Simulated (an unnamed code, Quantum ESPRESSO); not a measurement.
# Sr(111), 4 layers, one monolayer of Na on fcc sites: capacitance across a vacuum gap, part 4 of 5

How does the Fermi level of Sr(111), 4 layers, one monolayer of Na on fcc sites move as charge is added against a counter-electrode?

Quantum ESPRESSO 7.5; plane-wave DFT, PBE, GBRV ultrasoft pseudopotentials; geometry by the unnamed code with PAW datasets.

So far. Step 8 (Self-consistent run: charge 0.096 e): The electrode's potential over the Fermi level goes from 4.174 to 5.941 eV, the far face's from 2.676 to 2.670 eV. Step 8 (Self-consistent run: charge 0.096 e): Gauss's law asks for a slope of 180.95 q/A = 1.085 eV/Å in the gap; the run gives 1.085.

## Step 10: Ground state: constant Fermi level -4.5 eV

GC-SCF turns the question round: the Fermi level is set (gcscf_mu, against the electrode) and the charge is found.

The input, mu0.in:

```
&control
  prefix = 'mu0'
  outdir = './out'
  pseudo_dir = './pseudo'
  calculation = 'scf'
  tprnfor = .true.
/
&system
  ibrav = 0
  nat = 5
  ntyp = 2
  ecutwfc = 40
  ecutrho = 200
  occupations = 'smearing'
  smearing = 'mv'
  degauss = 0.02
  assume_isolated = 'esm'
  esm_bc = 'bc3'
  lgcscf = .true.
  gcscf_mu = -4.5
  gcscf_conv_thr = 0.001
/
&electrons
  conv_thr = 1e-09
  mixing_beta = 0.2
  electron_maxstep = 160
  mixing_mode = 'TF'
  diagonalization = 'rmm-davidson'
  diago_rmm_conv = .false.
  diago_full_acc = .true.
/
ATOMIC_SPECIES
  Sr  87.6200  sr_pbe_v1.uspp.F.UPF
  Na  22.9898  na_pbe_v1.5.uspp.F.UPF
CELL_PARAMETERS angstrom
  4.29920922958954 0.00000000000000 0.00000000000000
  2.14960461479477 3.72322440900906 0.00000000000000
  0.00000000000000 0.00000000000000 28.53086891000000
ATOMIC_POSITIONS crystal
  Sr  -0.000000000000 -0.000000000000 -0.144166974929
  Sr  0.333333333333 0.333333333333 -0.021132178929
  Sr  0.666666666667 0.666666666667 0.100388483519
  Sr  -0.000000000000 -0.000000000000 0.222765446963
  Na  0.333333333333 0.333333333333 0.332692603678
K_POINTS automatic
  6 6 1 0 0 0
```

Command:

```console
OMP_NUM_THREADS=1 mpirun -n 4 pw.x -nk 2 -in mu0.in > mu0.out
```

Output:

```text
[banner, memory and clock lines left out]
Program PWSCF v.7.5 starts
[citation notice left out]

[...]
Message from routine iosys:
[...]
Message from routine setup:
[...]
bravais-lattice index     =            0
     lattice parameter (alat)  =       8.1243  a.u.
     unit-cell volume          =    3081.9060 (a.u.)^3
     number of atoms/cell      =            5
     number of atomic types    =            2
     number of electrons       =        49.00
     number of Kohn-Sham states=           30
     kinetic-energy cutoff     =      40.0000  Ry
     charge density cutoff     =     200.0000  Ry
     scf convergence threshold =      1.0E-09
     mixing beta               =       0.2000
     number of iterations used =            8  TF        mixing
     Exchange-correlation=  SLA  PW   PBX  PBC
                           (   1   4   3   4   0   0   0)

     Effective Screening Medium Method
     Boundary Conditions: Vacuum-Slab-Metal
     total charge in unit cell        =   0.0000
     grid points for fit at edges     =        4

     >>>>> Grand-Canonical SCF is activated <<<<<
     Initial Total Charge  =     0.000000 e
     Target Fermi Energy   =    -4.500000 eV
     Thr. of Fermi Energy  =     0.001000 eV
     Wave-shift of Kerker  =     0.400000 bohr^-1
     Wave-shift of Hartree =     1.500000 bohr^-1
     Mixing Rate of Fermi  =     0.050000

[...]
PseudoPot. # 1 for Sr read from file:
     ./pseudo/sr_pbe_v1.uspp.F.UPF
     Pseudo is Ultrasoft + core correction, Zval = 10.0
     Generated by new atomic code, or converted to UPF format
     Using radial grid of  883 points,  6 beta functions with:
                l(1) =   0
                l(2) =   0
                l(3) =   1
                l(4) =   1
                l(5) =   2
                l(6) =   2
     Q(r) pseudized with  6 coefficients,  rinner =    1.400   1.400   1.400
                                                       1.400   1.400

     PseudoPot. # 2 for Na read from file:
     ./pseudo/na_pbe_v1.5.uspp.F.UPF
     Pseudo is Ultrasoft, Zval =  9.0
     Generated by new atomic code, or converted to UPF format
     Using radial grid of  819 points,  5 beta functions with:
                l(1) =   0
                l(2) =   0
                l(3) =   1
                l(4) =   1
                l(5) =   2
     Q(r) pseudized with  8 coefficients,  rinner =    1.250   1.250   1.250
                                                       1.250   1.250

     atomic species   valence    mass     pseudopotential
     Sr               10.00    87.62000     Sr( 1.00)
     Na                9.00    22.98980     Na( 1.00)

      6 Sym. Ops. (no inversion) found

[...]
number of k points=     7  Marzari-Vanderbilt smearing, width (Ry)=  0.0200
[...]
Dense  grid:   147435 G-vectors     FFT dimensions: (  40,  40, 243)

     Smooth grid:   105493 G-vectors     FFT dimensions: (  36,  36, 225)

     Initial potential from superposition of free atoms

     starting charge      48.8591, renormalised to      49.0000

     negative rho (up, down):  2.548E-01 0.000E+00
     Starting wfcs are   57 randomized atomic wfcs

     Self-consistent Calculation

     iteration #  1     ecut=    40.00 Ry     beta= 0.20
     Davidson diagonalization with overlap
     ethr =  1.00E-05,  avg # of iterations = 30.9

     negative rho (up, down):  2.553E-01 0.000E+00

     total energy              =    -375.63776220 Ry
     estimated scf accuracy    <       0.05631283 Ry

     total charge of GC-SCF    =      -0.00699343 e
     the Fermi energy          =      -5.26310373 eV
                        (error :       0.76310373 eV)

     iteration #  2     ecut=    40.00 Ry     beta= 0.20
[...]
negative rho (up, down):  2.553E-01 0.000E+00

[...]
total energy              =    -375.72908267 Ry
     estimated scf accuracy    <       0.08927137 Ry

     total charge of GC-SCF    =       0.00037483 e
     the Fermi energy          =      -2.40684973 eV
                        (error :       2.09315027 eV)

     iteration #  3     ecut=    40.00 Ry     beta= 0.20
     RMM-DIIS diagonalization
     c_bands:  2 eigenvalues not converged
     c_bands:  3 eigenvalues not converged
     c_bands:  3 eigenvalues not converged
[...]
negative rho (up, down):  2.568E-01 0.000E+00

[...]
total energy              =    -375.93307562 Ry
     estimated scf accuracy    <       0.02131467 Ry

     total charge of GC-SCF    =       0.01126077 e
     the Fermi energy          =      -4.19385471 eV
                        (error :       0.30614529 eV)

     iteration #  4     ecut=    40.00 Ry     beta= 0.20
     RMM-DIIS diagonalization
     c_bands:  1 eigenvalues not converged
     c_bands:  3 eigenvalues not converged
     c_bands:  2 eigenvalues not converged
[...]
negative rho (up, down):  2.579E-01 0.000E+00

[...]
total energy              =    -375.91734420 Ry
     estimated scf accuracy    <       0.01678760 Ry

     total charge of GC-SCF    =       0.01483832 e
     the Fermi energy          =      -4.67123394 eV
                        (error :       0.17123394 eV)

     iteration #  5     ecut=    40.00 Ry     beta= 0.20
[...]
negative rho (up, down):  2.586E-01 0.000E+00

[...]
total energy              =    -375.93678327 Ry
     estimated scf accuracy    <       0.00845691 Ry

     total charge of GC-SCF    =       0.01758643 e
     the Fermi energy          =      -4.26577963 eV
                        (error :       0.23422037 eV)

     iteration #  6     ecut=    40.00 Ry     beta= 0.20
     RMM-DIIS diagonalization
[...]
negative rho (up, down):  2.620E-01 0.000E+00

[...]
total energy              =    -375.94630989 Ry
     estimated scf accuracy    <       0.00468882 Ry

     total charge of GC-SCF    =       0.02732255 e
     the Fermi energy          =      -4.33848966 eV
                        (error :       0.16151034 eV)

[...]
iteration # 31     ecut=    40.00 Ry     beta= 0.20
     RMM-DIIS diagonalization
[...]
negative rho (up, down):  2.648E-01 0.000E+00

[...]
total energy              =    -375.89278052 Ry
     estimated scf accuracy    <          1.6E-09 Ry

     total charge of GC-SCF    =       0.05720291 e
     the Fermi energy          =      -4.49987460 eV
                        (error :       0.00012540 eV)

     iteration # 32     ecut=    40.00 Ry     beta= 0.20
     RMM-DIIS diagonalization
     c_bands:  1 eigenvalues not converged
[...]
negative rho (up, down):  2.648E-01 0.000E+00

[...]
total energy              =    -375.89277795 Ry
     estimated scf accuracy    <          2.7E-09 Ry

     total charge of GC-SCF    =       0.05721021 e
     the Fermi energy          =      -4.49980642 eV
                        (error :       0.00019358 eV)

     iteration # 33     ecut=    40.00 Ry     beta= 0.20
     RMM-DIIS diagonalization
     c_bands:  1 eigenvalues not converged
[...]
negative rho (up, down):  2.648E-01 0.000E+00

[...]
total energy              =    -375.89302698 Ry
     estimated scf accuracy    <          1.4E-09 Ry

     total charge of GC-SCF    =       0.05718745 e
     the Fermi energy          =      -4.49989770 eV
                        (error :       0.00010230 eV)

     iteration # 34     ecut=    40.00 Ry     beta= 0.20
     RMM-DIIS diagonalization
     c_bands:  1 eigenvalues not converged
[...]
negative rho (up, down):  2.648E-01 0.000E+00

[...]
End of self-consistent calculation

          k = 0.0000 0.0000 0.0000 ( 13183 PWs)   bands (ev):

   -57.7734 -41.4895 -41.2210 -41.1174 -41.1088 -29.7027 -29.6823 -29.6823
   -23.5274 -23.3655 -23.3655 -23.2249 -23.1395 -23.1320 -23.1320 -23.0470
   -23.0330 -23.0330 -23.0190 -23.0190  -7.9955  -7.5965  -6.9769  -6.2348
    -5.4917  -4.3329  -3.8450  -3.3495  -2.9193  -2.4034

          k = 0.0000 0.1925 0.0000 ( 13102 PWs)   bands (ev):

   -57.7733 -41.4875 -41.2189 -41.1150 -41.1070 -29.7026 -29.6837 -29.6827
   -23.5222 -23.4003 -23.3737 -23.2169 -23.1689 -23.1405 -23.1340 -23.0724
   -23.0511 -23.0426 -23.0425 -23.0259  -7.6170  -7.2303  -6.6280  -5.9052
    -5.1810  -4.2637  -3.7693  -3.3389  -3.0146  -2.9201

[...]
the Fermi energy is    -4.4999 ev

!    total energy              =    -375.89274502 Ry
     estimated scf accuracy    <          5.5E-10 Ry

!    total charge of GC-SCF    =       0.05721844 e
     smearing contrib. (-TS)   =      -0.00591528 Ry
     internal energy E=F+TS    =    -375.88682974 Ry

     The total energy is F=E-TS. E is the sum of the following terms:
     one-electron contribution =  -17800.12669622 Ry
     hartree contribution      =    8887.94208307 Ry
     xc contribution           =     -86.71182728 Ry
     ewald contribution        =    8623.02853534 Ry
     pot.stat. contrib. (-muN) =      -0.01892465 Ry

     convergence has been achieved in  34 iterations

     negative rho (up, down):  2.648E-01 0.000E+00

     Forces acting on atoms (cartesian axes, Ry/au):

     atom    1 type  1   force =     0.00000000    0.00000000    0.00270462
     atom    2 type  1   force =     0.00000000    0.00000000   -0.00276099
     atom    3 type  1   force =     0.00000000    0.00000000   -0.00038023
     atom    4 type  1   force =     0.00000000    0.00000000   -0.00008094
     atom    5 type  2   force =     0.00000000    0.00000000    0.00120196

     Total force =     0.004066     Total SCF correction =     0.000437
     SCF correction compared to forces is large: reduce conv_thr to get better values

[...]
```

Numbers from this step:

```
Fermi energy                                                   : -4.500 eV
charge found by GC-SCF                                         : 0.05722 e
vacuum line at the lower end of the cell, over the Fermi level : 2.683 eV
slope of the potential above                                   : 0.6486 eV/Å
vacuum line at the upper end of the cell, over the Fermi level : 4.500 eV
```

Electrostatic potential energy of an electron; zero at the Fermi level. Potential energy, planar mean against z:

| z (Å) | potential energy, planar mean (eV) |
| --- | --- |
| -14 | 2.68 |
| -13 | 2.68 |
| -12 | 2.68 |
| -11 | 2.68 |
| -10 | 2.68 |
| -9 | 2.67 |
| -8 | 2.65 |
| -7 | 2.51 |
| -6 | 1.73 |
| -5 | -2.10 |
| -4 | -14.4 |
| -3 | -0.0102 |
| -2 | 1.16 |
| -1 | -9.68 |
| 0 | -5.39 |
| 1 | 1.52 |
| 2 | -1.65 |
| 3 | -14.0 |
| 4 | 0.136 |
| 5 | 1.08 |
| 6 | -10.5 |
| 7 | -4.83 |
| 8 | 1.66 |
| 9 | 7.23 |
| 10 | 6.13 |
| 11 | 2.01 |
| 12 | 2.98 |
| 13 | 3.68 |
| 14 | 4.33 |

Gauss's law asks for a slope of 180.95 q/A = 0.647 eV/Å in the gap; the run gives 0.649.

## Step 11: Ground state: constant Fermi level -5.0 eV

mu1.in is the input of step 10 with these lines changed:

```diff
@@ -1,3 +1,3 @@
 &control
-  prefix = 'mu0'
+  prefix = 'mu1'
   outdir = './out'
@@ -19,3 +19,3 @@
   lgcscf = .true.
-  gcscf_mu = -4.5
+  gcscf_mu = -5.0
   gcscf_conv_thr = 0.001
```

Command:

```console
OMP_NUM_THREADS=1 mpirun -n 4 pw.x -nk 2 -in mu1.in > mu1.out
```

Output:

```text
[banner, memory and clock lines left out]
Program PWSCF v.7.5 starts
[...]
Message from routine iosys:
[...]
Message from routine setup:
[...]
number of electrons       =        49.00
     number of Kohn-Sham states=           30
     kinetic-energy cutoff     =      40.0000  Ry
     charge density cutoff     =     200.0000  Ry
[...]
number of k points=     7  Marzari-Vanderbilt smearing, width (Ry)=  0.0200
[...]
Dense  grid:   147435 G-vectors     FFT dimensions: (  40,  40, 243)
[...]
negative rho (up, down):  2.548E-01 0.000E+00
     Starting wfcs are   57 randomized atomic wfcs
[...]
negative rho (up, down):  2.552E-01 0.000E+00
[...]
estimated scf accuracy    <       0.05481600 Ry
[...]
the Fermi energy          =      -5.28810373 eV
[...]
negative rho (up, down):  2.553E-01 0.000E+00
[...]
estimated scf accuracy    <       0.07571355 Ry
[...]
the Fermi energy          =      -2.87039919 eV
[...]
negative rho (up, down):  2.567E-01 0.000E+00
[...]
estimated scf accuracy    <       0.02218755 Ry
[...]
the Fermi energy          =      -4.49956479 eV
[...]
negative rho (up, down):  2.582E-01 0.000E+00
[...]
estimated scf accuracy    <       0.01665201 Ry
[...]
the Fermi energy          =      -5.05587281 eV
[...]
negative rho (up, down):  2.615E-01 0.000E+00
[...]
estimated scf accuracy    <       0.00852840 Ry
[...]
the Fermi energy          =      -4.44678780 eV
[...]
negative rho (up, down):  2.629E-01 0.000E+00
[...]
estimated scf accuracy    <       0.00187745 Ry
[...]
the Fermi energy          =      -4.95090626 eV
[...]
negative rho (up, down):  2.646E-01 0.000E+00
[...]
estimated scf accuracy    <       0.00268506 Ry
[...]
the Fermi energy          =      -4.62821974 eV
[...]
negative rho (up, down):  2.653E-01 0.000E+00
[...]
estimated scf accuracy    <       0.00038810 Ry
[...]
the Fermi energy          =      -4.85535969 eV
[...]
negative rho (up, down):  2.654E-01 0.000E+00
[...]
estimated scf accuracy    <       0.00013829 Ry
[...]
the Fermi energy          =      -4.87502534 eV
[...]
negative rho (up, down):  2.651E-01 0.000E+00
[...]
estimated scf accuracy    <       0.00006447 Ry
[...]
the Fermi energy          =      -4.91711231 eV
[...]
negative rho (up, down):  2.648E-01 0.000E+00
[...]
estimated scf accuracy    <       0.00002554 Ry
[...]
the Fermi energy          =      -4.93105507 eV
[...]
negative rho (up, down):  2.646E-01 0.000E+00
[...]
estimated scf accuracy    <       0.00001686 Ry
[...]
the Fermi energy          =      -4.94177547 eV
[...]
negative rho (up, down):  2.647E-01 0.000E+00
[...]
estimated scf accuracy    <       0.00001081 Ry
[...]
the Fermi energy          =      -4.97263130 eV
[...]
negative rho (up, down):  2.648E-01 0.000E+00
[...]
estimated scf accuracy    <       0.00000587 Ry
[...]
the Fermi energy          =      -4.96780859 eV
[...]
negative rho (up, down):  2.649E-01 0.000E+00
[...]
estimated scf accuracy    <       0.00000346 Ry
[...]
the Fermi energy          =      -4.97923570 eV
[...]
negative rho (up, down):  2.649E-01 0.000E+00
[...]
estimated scf accuracy    <       0.00000152 Ry
[...]
the Fermi energy          =      -4.98604123 eV
[...]
negative rho (up, down):  2.649E-01 0.000E+00
[...]
estimated scf accuracy    <       0.00000367 Ry
[...]
the Fermi energy          =      -4.99195309 eV
[...]
negative rho (up, down):  2.649E-01 0.000E+00
[...]
estimated scf accuracy    <       0.00000288 Ry
[...]
the Fermi energy          =      -4.99645814 eV
[...]
negative rho (up, down):  2.648E-01 0.000E+00
[...]
estimated scf accuracy    <       0.00000078 Ry
[...]
the Fermi energy          =      -4.99584044 eV
[...]
negative rho (up, down):  2.648E-01 0.000E+00
[...]
estimated scf accuracy    <       0.00000054 Ry
[...]
the Fermi energy          =      -5.00032823 eV
[...]
negative rho (up, down):  2.648E-01 0.000E+00
[...]
estimated scf accuracy    <       0.00000021 Ry
[...]
the Fermi energy          =      -4.99969983 eV
[...]
negative rho (up, down):  2.648E-01 0.000E+00
[...]
estimated scf accuracy    <       0.00000011 Ry
[...]
the Fermi energy          =      -5.00000525 eV
[...]
negative rho (up, down):  2.649E-01 0.000E+00
[...]
estimated scf accuracy    <       0.00000007 Ry
[...]
the Fermi energy          =      -5.00003206 eV
[...]
negative rho (up, down):  2.649E-01 0.000E+00
[...]
estimated scf accuracy    <       0.00000006 Ry
[...]
the Fermi energy          =      -5.00007328 eV
[...]
negative rho (up, down):  2.649E-01 0.000E+00
[...]
estimated scf accuracy    <       0.00000002 Ry
[...]
the Fermi energy          =      -4.99960865 eV
[...]
negative rho (up, down):  2.649E-01 0.000E+00
[...]
estimated scf accuracy    <       0.00000001 Ry
[...]
the Fermi energy          =      -4.99938058 eV
[...]
negative rho (up, down):  2.648E-01 0.000E+00
[...]
estimated scf accuracy    <          9.0E-09 Ry
[...]
the Fermi energy          =      -4.99933944 eV
[...]
negative rho (up, down):  2.648E-01 0.000E+00
[...]
estimated scf accuracy    <       0.00000001 Ry
[...]
the Fermi energy          =      -4.99926781 eV
[...]
negative rho (up, down):  2.648E-01 0.000E+00
[...]
estimated scf accuracy    <          1.6E-09 Ry
[...]
the Fermi energy          =      -4.99964145 eV
[...]
negative rho (up, down):  2.648E-01 0.000E+00
[...]
estimated scf accuracy    <          1.3E-09 Ry
[...]
the Fermi energy          =      -4.99971816 eV
[...]
negative rho (up, down):  2.648E-01 0.000E+00
[...]
the Fermi energy is    -4.9999 ev
!    total energy              =    -375.89388825 Ry
     estimated scf accuracy    <          6.6E-10 Ry
!    total charge of GC-SCF    =       0.07100501 e
     smearing contrib. (-TS)   =      -0.00592863 Ry
     internal energy E=F+TS    =    -375.88795962 Ry
[...]
one-electron contribution =  -17798.30420062 Ry
     hartree contribution      =    8886.12202174 Ry
     xc contribution           =     -86.70822222 Ry
     ewald contribution        =    8623.02853534 Ry
[...]
convergence has been achieved in  31 iterations
     negative rho (up, down):  2.648E-01 0.000E+00
[...]
Total force =     0.004224     Total SCF correction =     0.000159
[...]
```

This step gave:

| Property | Result |
| --- | --- |
| Fermi energy | -5.000 eV |
| charge found by GC-SCF | 0.07101 e |
| vacuum line at the lower end of the cell, over the Fermi level | 2.671 eV |
| slope of the potential above | 0.8035 eV/Å |
| vacuum line at the upper end of the cell, over the Fermi level | 5.000 eV |

Gauss's law asks for a slope of 180.95 q/A = 0.803 eV/Å in the gap; the run gives 0.804.

(Part 4 of 5 ends here.)

[Logs are printed without paths, hosts, clocks, repeated set-up lines and the standing remarks that a program may print on its own settings, such as how far it seeks lower states.]

[Hosts, paths, dates, database ids (printed as entryN), source tags and the programs' standing remarks are cut or masked in the printed files.]

[Maps of the electrostatic potential energy from the unnamed code leave out the sawtooth potential of an applied field or a dipole correction, so their vacuum need not be flat; planar profiles and work functions include it.]
